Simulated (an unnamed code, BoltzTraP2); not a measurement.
## Carriers in LuAlN2 (invented, CuAu-ordered zincblende type)

How do electrons and holes move in LuAlN2 (invented, CuAu-ordered zincblende type)? Find the band edges, their curvature and the transport coefficients against doping.

Program: the unnamed code. Level of theory: DFT PBE, scalar-relativistic, plane waves, PAW. Results are calculated unless marked as measured.

This is a report of a sequence of runs, with most program output left out.

### Step 1. Starting point

It takes space group P-4m2 (No. 115, tetragonal). Conventional cell: a = 3.597 Å, b = 3.597 Å, c = 5.087 Å, α = 90.00°, β = 90.00°, γ = 90.00°. Nearest to Al lie 4 N at 2.20 Å. Nearest to Lu lie 4 N at 2.20 Å. Nearest to N lie 2 Al at 2.20 Å and 2 Lu at 2.20 Å. Farther neighbours and most contacts between anions are not listed.

### Step 2. A first look on a coarse mesh

A cheap first run: it tells metal from semiconductor and sets the mesh and the occupations of what follows.

Input file input.yaml:

```yaml
crystal:
  lattice:
    - [3.59691, 0.0, 0.0]
    - [0.0, 3.59691, 0.0]
    - [0.0, 0.0, 5.0868]
  atoms:
    - { symbol: Al, position: [0.0, 0.0, 0.0] }
    - { symbol: Lu, position: [0.5, 0.5, 0.5] }
    - { symbol: "N", position: [0.0, 0.5, 0.25] }
    - { symbol: "N", position: [0.5, 0.0, 0.75] }
kpoints:
  mp_grid: { grid: [6, 6, 4] }
hamiltonian:
  xc: pbe
scf:
  occupations: { method: gaussian, width: 0.1 }
output:
  forces: true
  stress: true
  eigenvalues: true
```

Command:

```sh
$ dft run input.yaml --threads 2 --pin off --max-ram 5120MiB --backend cpu --events-out ev --progress --plain --runs-dir out
```

It took 3.8 s on 2 threads of Intel Xeon Platinum 8488C (Sapphire Rapids), shared host; peak memory 0.43 GiB; 6.1 s of CPU time.

A gap read on the k-mesh alone can miss the band edges.

This step gave:

```yaml
free_energy: -16041.8363 eV
pressure: -15.17 GPa
energy_per_atom: -4010.4591 eV
volume_per_atom: 16.45 Å³
vbm_k: -0.5, -0.5, 0
cbm_k: 0, 0, 0
gap_on_the_ground_state_mesh: 1.074 eV
direct_gap_on_the_ground_state_mesh: 1.898 eV
```

Force by atom:

| atom | x (eV/Å) | y (eV/Å) | z (eV/Å) | size |
| --- | --- | --- | --- | --- |
| Al1 | 0.00 | 0.00 | 0.00 | 0.00 |
| Lu2 | 0.00 | 0.00 | 0.00 | 0.00 |
| N3 | 0.00 | 0.00 | -2.07 | 2.07 |
| N4 | 0.00 | 0.00 | 2.07 | 2.07 |

The cell starts stretched (-15.2 GPa), and the mesh shows a gap of 1.07 eV.

### Step 3. Rough relaxation

The start is far from rest, so a rough relaxation on the coarse mesh comes first.

input.yaml, as its differences from that of step 2:

```diff
@@ -20 +20,6 @@
   eigenvalues: true
+relax:
+  adjacent_minimum: "off"
+  f_tol: 0.05
+  max_steps: 80
+  cell: { stress_tol: 0.5 }
```

Elapsed: 23 s, on 2 threads; peak memory 0.43 GiB.

Step by step:

| step | energy less that of the first step (eV) | largest force component (eV/Å) | pressure (GPa) | volume (Å³) |
| --- | --- | --- | --- | --- |
| 1 | 0.0000 | 2.0711 | -15.17 | 65.81 |
| 2 | -1.0030 | 0.7878 | -6.25 | 57.67 |
| 3 | -1.0855 | 0.4788 | 4.31 | 52.99 |
| 4 | -1.1175 | 0.0538 | -0.33 | 54.75 |
| 5 | -1.1181 | 0.0193 | -0.08 | 54.63 |
| 6* | -1.1072 | 0.0180 | -0.43 | 54.63 |

Relaxation steps marked * repeat the geometry before them on a plane-wave basis chosen anew for their cell, so energy and pressure can jump there.

The run keeps the 8 symmetry operations that it works with, so distortions that break them were not tested.

| conventional cell, symmetrised | before | after | change |
| --- | --- | --- | --- |
| a (Å) | 3.597 | 3.383 | -5.9 % |
| b (Å) | 3.597 | 3.383 | -5.9 % |
| c (Å) | 5.087 | 4.772 | -6.2 % |
| volume (Å³/atom) | 16.45 | 13.66 | -17.0 % |

The atoms that moved most (Å, as changes of fractional coordinates times the final cell):

| atom | dx | dy | dz | length |
| --- | --- | --- | --- | --- |
| N3 | 0.000 | 0.000 | -0.183 | 0.183 |
| N4 | 0.000 | 0.000 | 0.183 | 0.183 |

The relaxed structure:

```cif
data_structure
_symmetry_space_group_name_H-M 'P 1'
_symmetry_Int_Tables_number 1
_cell_length_a 3.3834
_cell_length_b 3.3834
_cell_length_c 4.7725
_cell_angle_alpha 90.000
_cell_angle_beta 90.000
_cell_angle_gamma 90.000
_cell_volume 54.63
loop_
_atom_site_label
_atom_site_type_symbol
_atom_site_fract_x
_atom_site_fract_y
_atom_site_fract_z
_atom_site_occupancy
Al1 Al 0.00000 0.00000 0.00000 1
Lu2 Lu 0.50000 0.50000 0.50000 1
N3 N 0.00000 0.50000 0.21162 1
N4 N 0.50000 0.00000 0.78838 1
```

This step gave:

```
free energy                         : -16042.9435 eV
pressure                            : -0.4256 GPa
energy per atom                     : -4010.7359 eV
volume per atom                     : 13.66 Å³
gap on the ground-state mesh        : 1.474 eV
direct gap on the ground-state mesh : 2.694 eV
```

The relaxation ends with a largest force component of 0.018 eV/Å and a pressure of -0.43 GPa.

### Step 4. Relaxation

Gaps and masses hang on the geometry, which is therefore relaxed at this level first.

Input file input.yaml:

```yaml
crystal:
  lattice:
    - [3.3834123881, 0.0, 0.0]
    - [0.0, 3.3834123881, 0.0]
    - [0.0, 0.0, 4.7724889317]
  atoms:
    - { symbol: Al, position: [0.0, 0.0, 0.0] }
    - { symbol: Lu, position: [0.5, 0.5, 0.5] }
    - { symbol: "N", position: [0.0, 0.5, 0.2116192995] }
    - { symbol: "N", position: [0.5, 0.0, 0.7883807005] }
kpoints:
  mp_grid: { grid: [8, 8, 6] }
hamiltonian:
  xc: pbe
scf:
  occupations: { method: gaussian, width: 0.02 }
output:
  forces: true
  stress: true
  eigenvalues: true
relax:
  adjacent_minimum: "off"
  f_tol: 0.005
  max_steps: 80
  cell: { stress_tol: 0.05 }
```

Run time: 16 s. Hardware: 2 threads; peak memory 0.48 GiB.

The steps of the relaxation:

| step | energy less that of the first step (eV) | largest force component (eV/Å) | pressure (GPa) | volume (Å³) |
| --- | --- | --- | --- | --- |
| 1 | 0.0000 | 0.0184 | -0.42 | 54.63 |
| 2 | -0.0005 | 0.0164 | -0.01 | 54.50 |
| 3 | -0.0006 | 0.0021 | -0.01 | 54.49 |
| 4* | -0.0002 | 0.0020 | -0.02 | 54.49 |

Relaxation steps marked * repeat the geometry before them on a plane-wave basis chosen anew for their cell, so energy and pressure can jump there.

The run keeps the 8 symmetry operations that it works with, so distortions that break them were not tested.

| conventional cell, symmetrised | before | after | change |
| --- | --- | --- | --- |
| a (Å) | 3.383 | 3.380 | -0.1 % |
| b (Å) | 3.383 | 3.380 | -0.1 % |
| c (Å) | 4.772 | 4.771 | -0.0 % |
| volume (Å³/atom) | 13.66 | 13.62 | -0.3 % |

The relaxed structure:

```cif
data_structure
_symmetry_space_group_name_H-M 'P 1'
_symmetry_Int_Tables_number 1
_cell_length_a 3.3796
_cell_length_b 3.3796
_cell_length_c 4.7708
_cell_angle_alpha 90.000
_cell_angle_beta 90.000
_cell_angle_gamma 90.000
_cell_volume 54.49
loop_
_atom_site_label
_atom_site_type_symbol
_atom_site_fract_x
_atom_site_fract_y
_atom_site_fract_z
_atom_site_occupancy
Al1 Al 0.00000 0.00000 0.00000 1
Lu2 Lu 0.50000 0.50000 0.50000 1
N3 N 0.00000 0.50000 0.21179 1
N4 N 0.50000 0.00000 0.78821 1
```

Numbers from this step:

```yaml
free_energy: -16042.9447 eV
pressure: -0.01687 GPa
energy_per_atom: -4010.7362 eV
volume_per_atom: 13.62 Å³
gap_on_the_ground_state_mesh: 1.486 eV
direct_gap_on_the_ground_state_mesh: 2.710 eV
```

The cell shrank by 0.3 % in volume.

### Step 5. Tight relaxation

The runs that follow take small differences, which need a base closer to rest than an ordinary relaxation gives.

input.yaml, the sections that differ from step 4:

```yaml
crystal:
  lattice:
    - [3.3795546687, 0.0, 0.0]
    - [0.0, 3.3795546687, 0.0]
    - [0.0, 0.0, 4.7708141388]
  atoms:
    - { symbol: Al, position: [0.0, 0.0, 0.0] }
    - { symbol: Lu, position: [0.5, 0.5, 0.5] }
    - { symbol: "N", position: [0.0, 0.5, 0.2117866484] }
    - { symbol: "N", position: [0.5, 0.0, 0.7882133516] }
scf:
  occupations: { method: fixed }
relax:
  adjacent_minimum: "off"
  f_tol: 0.001
  max_steps: 60
  cell: { stress_tol: 0.01 }
# kpoints, hamiltonian, output: as in step 4
```

The job ended after 30 s (2 threads; peak memory 0.47 GiB).

Little changed from the start: no atom moved by 0.005 Å and no cell edge by 0.1 %.

This step gave:

* pressure: 1.17e-4 GPa
* gap on the ground-state mesh: 1.487 eV

### Step 6. Band mesh and path

A mesh of 18×18×12 points at fixed density shows where the extrema lie and feeds the interpolation.

Input file input.yaml:

```yaml
crystal:
  lattice:
    - [3.379150351, 0.0, 0.0]
    - [0.0, 3.379150351, 0.0]
    - [0.0, 0.0, 4.7713531308]
  atoms:
    - { symbol: Al, position: [0.0, 0.0, 0.0] }
    - { symbol: Lu, position: [0.5, 0.5, 0.5] }
    - { symbol: "N", position: [0.0, 0.5, 0.2117702071] }
    - { symbol: "N", position: [0.5, 0.0, 0.7882297929] }
kpoints:
  mp_grid: { grid: [8, 8, 6] }
  band_path:
    path:
      - [[0.0, 0.0, 0.0], [0.0, 0.5, 0.0], [0.5, 0.5, 0.0], [0.0, 0.0, 0.0], [0.0, 0.0, 0.5], [0.0, 0.5, 0.5], [0.5, 0.5, 0.5], [0.0, 0.0, 0.5]]
      - [[0.0, 0.5, 0.0], [0.0, 0.5, 0.5]]
      - [[0.5, 0.5, 0.0], [0.5, 0.5, 0.5]]
    npoints: 8
hamiltonian:
  xc: pbe
scf:
  occupations: { method: gaussian, width: 0.01 }
  n_extra_bands: 10
output:
  eigenvalues: true
  boltztrap: { nscf_kmesh: [18, 18, 12] }
checkpoint:
  read: start.run
  write: ck
  compress: false
  write_wavefunctions: false
  write_every: 100000
```

It took 20 s on 2 threads; peak memory 0.56 GiB.

The electronic bands at the labelled points (eV, zero at the Fermi level of the run; v1 is the highest filled band, c1 the lowest empty one):

| point | v4 | v3 | v2 | v1 | c1 | c2 | c3 | c4 |
| --- | --- | --- | --- | --- | --- | --- | --- | --- |
| Γ | -2.71 | -2.28 | -1.97 | -1.97 | 0.74 | 0.78 | 4.61 | 6.36 |
| halfway | -2.69 | -2.56 | -2.05 | -1.81 | 1.52 | 2.79 | 5.31 | 5.45 |
| X | -2.69 | -2.38 | -2.19 | -1.64 | 3.00 | 4.18 | 4.80 | 5.02 |
| halfway | -3.26 | -2.32 | -2.15 | -1.05 | 1.97 | 3.11 | 3.44 | 6.72 |
| M | -2.90 | -2.76 | -2.76 | -0.74 | 2.25 | 2.46 | 2.46 | 7.38 |
| halfway | -3.25 | -2.63 | -2.05 | -1.26 | 2.26 | 2.55 | 4.20 | 5.92 |
| Γ | -2.71 | -2.28 | -1.97 | -1.97 | 0.74 | 0.78 | 4.61 | 6.36 |
| halfway | -3.04 | -2.98 | -1.56 | -1.56 | 1.48 | 1.93 | 4.55 | 6.40 |
| Z | -3.24 | -3.24 | -1.27 | -1.27 | 3.05 | 3.18 | 3.50 | 5.89 |
| halfway | -2.96 | -2.40 | -1.69 | -1.51 | 3.07 | 3.79 | 4.40 | 5.22 |
| R | -2.60 | -2.01 | -1.83 | -1.80 | 3.17 | 4.31 | 4.75 | 5.34 |
| halfway | -3.35 | -2.26 | -2.13 | -1.76 | 2.75 | 3.53 | 3.96 | 6.28 |
| A | -2.72 | -2.40 | -2.40 | -2.19 | 2.20 | 2.20 | 3.73 | 6.96 |
| halfway | -3.21 | -2.47 | -1.87 | -1.61 | 3.29 | 3.53 | 4.12 | 5.47 |
| Z | -3.24 | -3.24 | -1.27 | -1.27 | 3.05 | 3.18 | 3.50 | 5.89 |
| jump to X | -2.69 | -2.38 | -2.19 | -1.64 | 3.00 | 4.18 | 4.80 | 5.02 |
| halfway | -2.64 | -2.10 | -2.06 | -1.74 | 3.57 | 3.72 | 4.63 | 5.16 |
| R | -2.60 | -2.01 | -1.83 | -1.80 | 3.17 | 4.31 | 4.75 | 5.34 |
| jump to M | -2.90 | -2.76 | -2.76 | -0.74 | 2.25 | 2.46 | 2.46 | 7.38 |
| halfway | -3.26 | -2.58 | -2.58 | -1.25 | 2.34 | 2.34 | 3.00 | 7.24 |
| A | -2.72 | -2.40 | -2.40 | -2.19 | 2.20 | 2.20 | 3.73 | 6.96 |

The path shows an indirect gap of 1.49 eV (valence top at M, conduction bottom at Γ). The least direct gap is 2.71 eV.

### Step 7. Effective masses

Central differences along 13 directions give the curvature at each extremum. Two step lengths are used, which the caption names.

input.yaml, the sections that differ from step 6:

```yaml
kpoints:
  mp_grid: { grid: [8, 8, 6] }
output:
  eigenvalues: true
  eigenstates:
    kpoints:
      - [0.0, 0.0, 0.0]
      - [0.004302468, 0.0, 0.0]
      - [0.0, 0.004302468, 0.0]
      - [0.0, 0.0, 0.006075075]
      - [0.003042304, 0.003042304, 0.0]
      - [0.003042304, -0.003042304, 0.0]
      - [0.003042304, 0.0, 0.004295727]
      - [0.003042304, 0.0, -0.004295727]
      [... 151 more points cut here ...]
# crystal, hamiltonian, scf, checkpoint: as in step 6
```

Elapsed: 11 s, on 2 threads; peak memory 0.46 GiB; 21 s of CPU time.

This step gave:

| Quantity | Value |
| --- | --- |
| gap | 1.487 eV |
| least direct gap at the extrema | 2.710 eV |

Principal masses from central differences at 0.008 and 0.03 1/Å; none where several bands meet, where no mass tensor could be fitted or where the gap at the point is too small for a parabola. Band extrema:

| band | point | k1 | k2 | k3 | valleys in the zone | degeneracy | E - E_VBM (eV) | direct gap there (eV) | m1 (m_e) | m2 (m_e) | m3 (m_e) | DOS mass of one valley (m_e) | conductivity mass (m_e) | non-parabolicity (1/eV) |
| --- | --- | --- | --- | --- | --- | --- | --- | --- | --- | --- | --- | --- | --- | --- |
| conduction | Γ | 0 | 0 | 0 | 1 | 1 | 1.487 | 2.71 | 0.272 | 0.272 | 0.895 | 0.404 | 0.354 | - |
| valence | M | -0.5 | -0.5 | 0 | 1 | 1 | 0 | 2.996 | 0.763 | 2.35 | 2.35 | 1.62 | 1.39 | - |
| valence | Z | 0 | 0 | -0.5 | 1 | 2 | -0.5307 | 4.324 | - | - | - | - | - | - |

Cartesian directions of the cell. Directional masses, by row:

| band | point | branch from the edge | offset from the edge (eV) | m along 100 (m_e) | m along 010 (m_e) | m along 001 (m_e) | m along 110 (m_e) | m along 101 (m_e) | m along 011 (m_e) | m along 111 (m_e) |
| --- | --- | --- | --- | --- | --- | --- | --- | --- | --- | --- |
| conduction | Γ | 1 | 0 | 0.271 | 0.271 | 0.832 | 0.269 | 0.423 | 0.423 | 0.355 |
| conduction | Γ | 2 | 0.0379 | 0.467 | 0.467 | 0.22 | 0.472 | 0.299 | 0.299 | 0.341 |
| valence | M | 1 | 0 | 2.35 | 2.35 | 0.763 | 2.35 | 1.15 | 1.15 | 1.39 |
| valence | Z | 1 | 0 | 3.15 | 3.15 | 1.31 | 3.5 | 1.85 | 1.85 | 2.25 |
| valence | Z | 2 | 0 | 1.08 | 1.08 | 1.31 | 1.04 | 1.18 | 1.18 | 1.12 |

Band alignment, in eV, zero at the valence-band maximum:

|  | energy (eV) |
| --- | --- |
| conduction Γ | 1.49 |
| conduction Γ | 1.52 |
| valence M | 0.00 |
| valence Z | -0.53 |
| valence Z | -0.53 |

The refined gap is 1.487 eV, within a few meV of the value on the ground-state mesh. Spin–orbit coupling is left out, and with these heavy atoms it can move the edges and change the masses.

[end of part 1 of 2]

[Launcher and loader lines and one remark on files are left out of these logs.]

[Logs are printed without paths, hosts, clocks, repeated set-up lines and the standing remarks that a program may print on its own settings, such as how far it seeks lower states.]

[Hosts, paths, dates, database ids (printed as entryN), source tags and the programs' standing remarks are cut or masked in the printed files.]
